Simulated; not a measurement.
# Calculated records

### λ, α²F and ρ(T) of MnMo2 in the C11b ordering

Symmetry: I4/mmm, No. 139, tetragonal system. The conventional cell has a = 3.091 Å, b = 3.091 Å, c = 9.054 Å, α = 90.00°, β = 90.00°, γ = 90.00°. Nearest to Mn lie 8 Mo at 2.64 Å. Nearest to Mo lie 4 Mn at 2.64 Å and 4 Mo at 2.69 Å. Farther neighbours are not listed.

- method: DFT PBE, scalar-relativistic, plane waves, PAW (and 1 further level or step)
- program: unnamed code
- settings of one run: cutoff 420 eV, 8×8×8 k-mesh, Gaussian occupations, smearing width 0.15 eV, collinear spin, 12×12×12 scattering mesh, 2×2×2 q-mesh, starting moments 1.64 -0.12 -0.12 μB
- cost: 8 runs, 27 min in all on 4 threads of Arm Neoverse V2, shared host (the runs of this entry)
- notes: The structure was built from a prototype and need not be the compound’s stable phase. The run is spin-polarised, with a total moment of 1.19 μB a cell (absolute 1.90). The program’s warnings: phonon interpolation lacks quadrupole term. The resistivity is not converged: the component that moves most changes by 13 % between the two finest meshes at 300 K. The structure is a hand-built model. In the run quoted no mode is imaginary at the wavevectors of the 2×2×2 mesh; wavevectors off that mesh are interpolated. Only scattering by harmonic phonons counts; impurities, grain boundaries, magnons and spin disorder and thermal expansion are left out. The magnetic order is the one started from and need not be the ground state. The structure was built by hand as an ordered model, and its stability against other phases was not tested.
- run: PBE, q 2×2×2, k 8×8×8, scattering 12×12×12
- coupling constant λ: spin up: 1.63; spin down: 0.631
- log mean phonon energy ħω_log: spin up: 16.1 meV; spin down: 17.6 meV
- states at the Fermi level: spin up: 2.53 states/eV/spin/cell; spin down: 0.935 states/eV/spin/cell
- resistivity at 300 K: 21.8, 21.8, 18.5 μΩ cm (xx, yy, zz)
- Drude plasma energy: spin up: 4.08, 4.08, 4.54 eV (xx, yy, zz); spin down: 4.91, 4.91, 5.25 eV (xx, yy, zz)
- resistivity times mean free path: 6.25, 6.25, 5.62 × 10⁻¹⁶ Ω m² (xx, yy, zz)
- Hall coefficient at 300 K: 25, 25, 26 (field along x, y, z) × 10⁻¹¹ m³/C
- change between its two finest scattering meshes: λ 26 %, resistivity at 300 K 13 %
- time of that run: 5.7 min

On the last rung that gave a resistivity at the base settings (q 2×2×2, k 8×8×8, scattering 12×12×12), MnMo2 in the C11b ordering has λ = 1.4 and a phonon-limited resistivity of 20.7 μΩ cm at 300 K. The coupling is strong (λ = 1.4), so phonons raise the electrons' mass at the Fermi surface by about 136 % in the mean of the spin channels, weighted by their densities of states, if this value holds on finer meshes.

[Hosts, paths, dates, database ids (printed as entryN), source tags and the programs' standing remarks are cut or masked in the printed files.]
